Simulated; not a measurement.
## Ag-Ti stack of (100) layers: phonons along a line and the smearing

Wanted: frequencies of Ag-Ti stack of (100) layers solved wavevector by wavevector at several smearings. The first relaxation steps of the session are not shown, so no cell shown is the starting entry, unless a step says so.

Program: an electronic-structure code. Level of theory: DFT PBEsol, scalar-relativistic, plane waves, PAW; PAW set soft_1. Results are calculated unless marked as measured.

## (1) The cell after earlier relaxation steps

The cell holds 2 atoms: 1 Ag and 1 Ti. Its edges and angles: a = 2.676 Å, b = 2.676 Å, c = 27.933 Å, α = 90.0°, β = 90.0°, γ = 90.0°. Vacuum lies along c.

## (2) Relaxing tightly for phonons

Phonons are second derivatives about the minimum, so the remaining forces must be small: the thresholds are tightened. Earlier relaxation steps are not shown.

input.yaml reads:

```yaml
crystal:
  lattice:
    - [2.6756760464, 0.0, 0.0]
    - [0.0, 2.6756760464, 0.0]
    - [0.0, 0.0, 27.9332573082]
  atoms:
    - { symbol: Ag, position: [0.0, 0.0, 0.1957619074] }
    - { symbol: Ti, position: [0.5, 0.5, 0.2720184827] }
  periodic: [true, true, false]
kpoints:
  mp_grid: { grid: [12, 12, 1] }
hamiltonian:
  xc: pbesol
  pseudopotentials: { kind: paw, paw: { folder: soft_1 }, xc_functional: pbe }
scf:
  occupations: { method: methfessel_paxton, width: 0.2 }
output:
  forces: true
  stress: true
  eigenvalues: true
  write_density: true
  write_potential: true
  elf: true
  volumetric_format: npy
relax:
  adjacent_minimum: "off"
  f_tol: 0.001
  max_steps: 60
  cell: { stress_2d_tol: 0.002 }
```

Run with:

```console
$ dft run input.yaml --threads 4 --pin off --max-ram 12288MiB --backend cpu --events-out ev --progress --plain --runs-dir out
```

Numbers of over 12 decimals in the logs are rounded to 6 here.

What it wrote:

```text
[the first part of the log is left out]
  E_xc         = -272.337269
  E_vxc        = -344.561617  (∫ρ·V_xc dr)
  E_paw        = -4905.759617  (= ΣΔE_a)
  E_vpaw       = -674.869896  (= ΣTr[D̂ρ^β])
  E_aug_tail   = 0.000297  (compensation charges beyond the density's cutoff)
  E_ewald      = 30791.516489
  E_core_change = 0.462125  (= ΣΔE_core)
  E_smearing   = 0.002339  (= −TS)
  E_closure    = 0.000000  (closes the sum)
  Σ components = -9994.462282   (vs F -9994.462282, Δ=0.00e0)
--- Forces (eV/Å), atoms counted from 1 ---
  atom   1  Ag     0.00000000     0.00000000     0.00005800
  atom   2  Ti     0.00000000     0.00000000    -0.00005814
  max |Σ_I F_I| component: 1.41e-7 eV/Å
--- 2D stress c σ (N/m, compression-positive) ---
       -0.001065       0.000000      -0.000000
        0.000000      -0.001065       0.000000
       -0.000000       0.000000      -0.000000
  P = ½ c Tr σ = -0.0011 N/m
--- Band table (eV; the first three rows and the last of 28) ---
  k-point 0: bands = ["-96.4575", "-60.7645", "-59.9579", "-59.8324", "-59.8324", "-37.2978", "-36.6561", "-36.6561", "-11.0545", "-10.6678", "-9.7743", "-8.1567", "-8.1567", "-7.4363", "-6.6607", "-5.1882", "-4.2034", "-3.6384", "-1.6473", "-1.6473"]
  k-point 1: bands = ["-96.4564", "-60.7574", "-59.9569", "-59.8459", "-59.8314", "-37.2919", "-36.7076", "-36.6517", "-10.9093", "-10.5632", "-9.6958", "-8.3188", "-8.1456", "-7.5168", "-6.5113", "-5.0762", "-4.1381", "-3.5970", "-1.6277", "-1.5942"]
  k-point 2: bands = ["-96.4534", "-60.7383", "-59.9541", "-59.8825", "-59.8284", "-37.2756", "-36.8469", "-36.6396", "-10.6842", "-10.0869", "-9.5072", "-8.6462", "-8.1157", "-7.7295", "-6.1316", "-4.7723", "-4.0575", "-3.4281", "-1.5758", "-1.3236"]
  k-point 27: bands = ["-96.4245", "-60.5573", "-60.0121", "-60.0121", "-59.9250", "-37.2895", "-37.2895", "-37.1262", "-10.6948", "-9.6606", "-9.6606", "-8.6394", "-6.5639", "-5.8097", "-3.9609", "-3.9609", "-1.9832", "0.5004", "0.6225", "0.6225"]
--- Relaxed structure (4 steps of the walk, 4 accepted, 1 SCFs on fresh bases) ---
  F+E_penalty+E_count = -9994.46228183 eV   max|allowed force component| = 5.807e-5 eV/Å   (the final SCF, on the basis selected at the relaxed cell)
  cell:  # Å, volume = 201.0672 Å³
    - [2.682933, 0, 0]
    - [0, 2.682933, 0.0]
    - [0, 0.0, 27.9332573082]
  atoms:
    - { symbol: Ag, position: [0, 0, 0.195991] }
    - { symbol: Ti, position: [0.5, 0.5, 0.271790] }
```

The job ended after 17 s (4 threads of Arm Neoverse V2, shared host; peak memory 0.52 GiB).

The steps of the relaxation:

```csv
step,energy less that of the first step (eV),largest force component (eV/Å),volume (Å³)
1,0.0000,0.0281,199.98
2,-0.0004,0.0154,200.71
3,-0.0004,0.0046,201.16
4,-0.0004,0.0000,201.07
5,-0.0005,0.0001,201.07
```

The log counts 1 steps on a newly chosen plane-wave basis, not all of them marked here; energy and pressure can jump at such steps.

```csv
cell as run,before,after,change
a (Å),2.676,2.683,+0.3 %
b (Å),2.676,2.683,+0.3 %
```

Final coordinates:

```
Ag Ti
1.0
     2.68293    0.00000    0.00000
     0.00000    2.68293    0.00000
     0.00000    0.00000   27.93326
Ag Ti
1 1
Direct
  0.00000 0.00000 0.19599
  0.50000 0.50000 0.27179
```

Numbers from this step:

- metallic on mesh: yes
- gap on the k-mesh: 0 eV

Electrostatic potential energy in the ca plane at fractional y = 0.000, with atoms of Ag within 0.2 Å of it. With pseudopotentials it is smooth inside the atoms' cores, unlike the true potential.

Values in eV, 5 rows by 16 columns, each cell a mean:
```
  0   0   0  -1 -12 -26 -17  -3  -1   0   0   0   0   0   0   0
  0   0   0  -1  -4 -19  -7  -5  -3   0   0   0   0   0   0   0
  0   0   0   0  -2  -7  -4  -7  -4  -1   0   0   0   0   0   0
  0   0   0  -1  -7 -26 -11  -4  -2   0   0   0   0   0   0   0
  0   0   0  -1 -14 -21 -18  -2  -1   0   0   0   0   0   0   0
```
Columns run along c (16.0 Å, from fractional 0.00 to 0.57 of the cell; values clipped at the 3rd and 97th percentile), rows up along a (2.7 Å). Atoms in or near the plane, at fractional coordinates: Ag at (0.20, 0.00).

ELF in the ca plane at fractional y = 0.000, with atoms of Ag within 0.2 Å of it. It is the smooth field of the valence electrons, not physical close to the nuclei.

Ten even steps from '0' (0.00) to '9' (0.82), each cell a mean:
```
00000000001135786433568998641000000000000000
00000000001124554333346787531000000000000000
00000000001122333333334565421000000000000000
00000000001122222333334454310000000000000000
00000000001122222333334555321000000000000000
00000000001123444333345676421000000000000000
00000000001124675433457888631000000000000000
00000000001135897433578998742000000000000000
```
Columns run along c (16.0 Å, from fractional 0.00 to 0.57 of the cell), rows up along a (2.7 Å). Atoms in or near the plane, at fractional coordinates: Ag at (0.20, 0.00).

Valence density in the ca plane at fractional y = 0.000, with atoms of Ag within 0.2 Å of it. It is the smooth field of the valence electrons, not physical close to the nuclei.

Values in e/Å³, 5 rows by 16 columns, each cell a mean:
```
 0  0  0  0  1 10  2  0  0  0  0  0  0  0  0  0
 0  0  0  0  0  1  0  0  0  0  0  0  0  0  0  0
 0  0  0  0  0  0  0  0  0  0  0  0  0  0  0  0
 0  0  0  0  0  3  1  0  0  0  0  0  0  0  0  0
 0  0  0  0  1 14  2  0  0  0  0  0  0  0  0  0
```
Columns run along c (16.0 Å, from fractional 0.00 to 0.57 of the cell), rows up along a (2.7 Å). Atoms in or near the plane, at fractional coordinates: Ag at (0.20, 0.00).

The relaxation ends with a largest force component of 5.8e-5 eV/Å.

## (3) Wavevectors along a line: Fermi–Dirac smearing of 0.1 eV

Each wavevector is solved by itself, so no interpolation smooths a dip of the branch.

input.yaml reads:

```yaml
crystal:
  lattice:
    - [2.6829328395, 0.0, 0.0]
    - [0.0, 2.6829328395, 0.0]
    - [0.0, 0.0, 27.9332573082]
  atoms:
    - { symbol: Ag, position: [0.0, 0.0, 0.1959907509] }
    - { symbol: Ti, position: [0.5, 0.5, 0.2717896392] }
  periodic: [true, true, false]
kpoints:
  mp_grid: { grid: [20, 20, 1] }
hamiltonian:
  xc: pbesol
  pseudopotentials: { kind: paw, paw: { folder: soft_1 }, xc_functional: pbe }
scf:
  occupations: { method: fermi_dirac, width: 0.1 }
output:
  eigenvalues: true
phonons:
  method: dfpt
  qpoints: [[0, 0, 0], [0.0, 0.25, 0.0], [0.0, 0.5, 0.0]]
```

What it wrote:

```text
[...]
Crystal: 2 atoms, lattice volume = 201.067 Å³
Basis set: ecut = 420 eV, 3985 PW (Γ), exchange–correlation on 36×36×384 points (8 copies of the dense FFT grid, shifted against one another)
Bands: 20, of which v1, the nominal top of the filled ones, is band 16 counted from 1 (15 counted from 0)
Symmetry: 8 space group operations
k-points: 66 of 400
[...]
SCF iter   1: F=—  HF=-9996.970819 eV  |F-HF|=—  |Δ(HF+E_count)|=         —  Δρ=6.09e-2  dr2=3.21e1  ethr=3.10e-3  ⟨swp⟩=12.5  Hψ=10491  notcnv=0
[...]
SCF iter  17: F=-9994.506159 eV  HF=-9994.506159 eV  |F-HF|=2.00e-11  |Δ(HF+E_count)|=  1.00e-10  Δρ=2.22e-8  dr2=1.43e-12  ethr=1.00e-12  ⟨swp⟩=8.0  Hψ=6871  notcnv=0
SCF 1 converged in 17 iterations: F = -9994.506159 eV  dr2 = 1.43e-12
[...]
NSCF: frozen V_eff on 66 k-points
WARN: eigensolver did not converge (k=60): 1 band(s) unlocked after 2 eigensolves, warm-restarted (20 sweeps on the last) at ethr=1.35e-12 eV (storage-precision floor; scheduled 1.00e-12 eV) (lowest unlocked band 19, counted from 0; max residual 4.41e-6 eV among the unlocked bands, 4.41e-6 eV over every band; other slots of this pass that fall short are told together in one closing line; warning suppressed until the next SCF loop or pass starts)
[...]
DFPT response loops at q = (0, 0, 0) (fractional): preconditioner auto → none (partly filled bands, converged f_vac=0.767); β = 0.50; Broyden in place of MSR1
[...]
SCF converged after 17 iterations
Free energy (F): -9994.506159 eV
[...]
Internal energy: -9994.411963 eV  (E = F + TS)
E sigma→0 (E₀):  -9994.459061 eV
Entropy (-TS):   -0.094195 eV (-47.098 meV/atom)
Fermi energy:    -4.167042 eV
[...]
--- Band table (eV; the first three rows and the last of 66) ---
  k-point 0: bands = [... 12 lower, -8.2267, -7.5130, -6.7240, -5.2644, -4.2559, -3.6943, -1.7088, -1.7088]
  k-point 1: bands = [... 12 lower, -8.2227, -7.5425, -6.6686, -5.2231, -4.2301, -3.6803, -1.7016, -1.6917]
  k-point 2: bands = [... 12 lower, -8.2110, -7.6273, -6.5142, -5.1052, -4.1674, -3.6360, -1.6809, -1.6211]
  k-point 65: bands = [... 12 lower, -6.6398, -5.8845, -4.0248, -4.0248, -2.0424, 0.4262, 0.5522, 0.5522]
--- Phonons (Γ-DFPT): 4 representative perturbations + reference (Σ response iterations 20) ---
  ASR residual: 8.470e-4 → 0.000e0 eV/Å²; symmetrization residual: 4.072e-6 eV/Å²
  ASR residual per site (eV/Å²): 7.10e-5 8.47e-4
  Γ frequencies (cm⁻¹): 0.00 0.00 0.00 112.90 112.90 185.33
  non-analytic LO–TO correction: not included (Born effective charges unavailable; polar crystals: no LO–TO splitting at Γ)
--- Phonons (arbitrary-q DFPT): 3 explicit q-points ---
  q = [0, 0, 0] (of the zone-centre solve; hermiticity 1.94e-6, symmetrization 1.24e-11): -0.00 0.00 0.00 112.90 112.90 185.33
  q = [0, 0.25, 0] (6 solved perturbations on 220 of 400 k-point pairs; hermiticity 2.66e-6, symmetrization 2.42e-9): -39.81 46.57 87.31 113.03 152.18 190.76
[...]
sum rule: each row above includes the acoustic sum rule's correction from the zone centre's row sums; it moved no ω² by more than (2.19 cm⁻¹)²
```

Wall time 3.3 min (4 threads); peak memory 2 GiB; 13 min of CPU time.

In the SCF lines HF is the Harris–Foulkes energy and dr2 the Hartree energy of the density residual, in eV; the loop may stop once dr2 is under the threshold and the program's other checks hold. Hψ counts applications of the Hamiltonian.

Each wavevector solved by linear response. Table of frequency by |q| along the line:

```csv
|q| along the line (Å⁻¹),mode 1 (cm⁻¹),mode 2 (cm⁻¹),mode 3 (cm⁻¹),mode 4 (cm⁻¹),mode 5 (cm⁻¹),mode 6 (cm⁻¹)
0.000,0,0,0,113,113,185
0.586,-39.8,46.6,87.3,113,152,191
1.171,-14.9,31.5,90.0,138,210,229
```

## (4) Wavevectors along a line: Fermi–Dirac smearing of 0.25 eV

The smearing blurs the Fermi surface that screens the phonons; a Fermi–Dirac width is an electronic temperature.

Changes to input.yaml since step 3:

```diff
@@ -15,3 +15,3 @@
 scf:
-  occupations: { method: fermi_dirac, width: 0.1 }
+  occupations: { method: fermi_dirac, width: 0.25 }
 output:
```

Wider smearing eases the sum over k-points of a metal but moves the result away from its zero-temperature value.

What it wrote:

```text
band count auto-derived: 22 (N_el = 31.0; filled up to band 16; 20 by the electrons, moments and atoms)
[...]
Crystal: 2 atoms, lattice volume = 201.067 Å³
Basis set: ecut = 420 eV, 3985 PW (Γ), exchange–correlation on 36×36×384 points (8 copies of the dense FFT grid, shifted against one another)
Bands: 22, of which v1, the nominal top of the filled ones, is band 16 counted from 1 (15 counted from 0)
Symmetry: 8 space group operations
k-points: 66 of 400
[...]
SCF iter   1: F=—  HF=-9997.178824 eV  |F-HF|=—  |Δ(HF+E_count)|=         —  Δρ=6.14e-2  dr2=3.30e1  ethr=3.10e-3  ⟨swp⟩=12.4  Hψ=11521  notcnv=0
[...]
SCF iter  15: F=-9994.741227 eV  HF=-9994.741227 eV  |F-HF|=2.00e-10  |Δ(HF+E_count)|=  6.98e-10  Δρ=4.14e-8  dr2=3.91e-12  ethr=1.00e-12  ⟨swp⟩=13.7  Hψ=10923  notcnv=0
SCF 1 converged in 15 iterations: F = -9994.741227 eV  dr2 = 3.91e-12
[...]
WARN: eigensolver did not converge in 27 slots of this pass, the one above among them; of largest residual over every band (k=65): 1 band(s) unlocked (lowest unlocked band 21, counted from 0; max residual 8.48e-4 eV among the unlocked bands, 8.48e-4 eV over every band); of lowest unlocked band (k=0): band 21
[...]
SCF converged after 15 iterations
Free energy (F): -9994.741227 eV
[...]
Internal energy: -9994.202804 eV  (E = F + TS)
E sigma→0 (E₀):  -9994.472016 eV
Entropy (-TS):   -0.538423 eV (-269.211 meV/atom)
Fermi energy:    -4.297067 eV
[...]
--- Band table (eV; the first three rows and the last of 66) ---
  k-point 0: bands = [... 12 lower, -8.2866, -7.5802, -6.8060, -5.3814, -4.3687, -3.7514, -1.8072 (-1.8072°), -1.8072 (-1.8072°), ... 2 higher]
  k-point 1: bands = [... 12 lower, -8.2826, -7.6098, -6.7520, -5.3401, -4.3435, -3.7371, -1.8000 (-1.8000°), -1.7886 (-1.7886°), ... 2 higher]
  k-point 2: bands = [... 12 lower, -8.2709, -7.6945, -6.6014, -5.2218, -4.2815, -3.6940, -1.7793 (-1.7793°), -1.7137 (-1.7137°), ... 2 higher]
  k-point 65: bands = [... 12 lower, -6.7082, -5.9902, -4.1197, -4.1197, -2.1391, 0.3130, 0.4691, 0.4691, ... 2 higher]
  ° read free of the cell's end (the report's vacuum.weakly_bound_levels)
[...]
ASR residual: 4.782e-3 → 0.000e0 eV/Å²; symmetrization residual: 2.475e-5 eV/Å²
  ASR residual per site (eV/Å²): 1.28e-4 4.78e-3
  Γ frequencies (cm⁻¹): 0.00 0.00 0.00 112.25 112.25 183.43
[...]
--- Phonons (arbitrary-q DFPT): 3 explicit q-points ---
[...]
```

It took 3.8 min on 4 threads; peak memory 2.1 GiB.

Each wavevector solved by linear response. Frequency against |q| along the line:

```csv
|q| along the line (Å⁻¹),mode 1 (cm⁻¹),mode 2 (cm⁻¹),mode 3 (cm⁻¹),mode 4 (cm⁻¹),mode 5 (cm⁻¹),mode 6 (cm⁻¹)
0.000,0,0,0,112,112,183
0.586,-38.3,49.2,85.2,120,159,191
1.171,-29.0,33.6,89.3,141,212,231
```

Against step 3 (now smearing width 0.25 eV), the free energy moves by -117.5 meV an atom.

(Part 1 of 2 ends here.)

[Logs are printed without paths, hosts, clocks, repeated set-up lines and the standing remarks that a program may print on its own settings, such as how far it seeks lower states.]

[Hosts, paths, dates, database ids (printed as entryN), source tags and the programs' standing remarks are cut or masked in the printed files.]
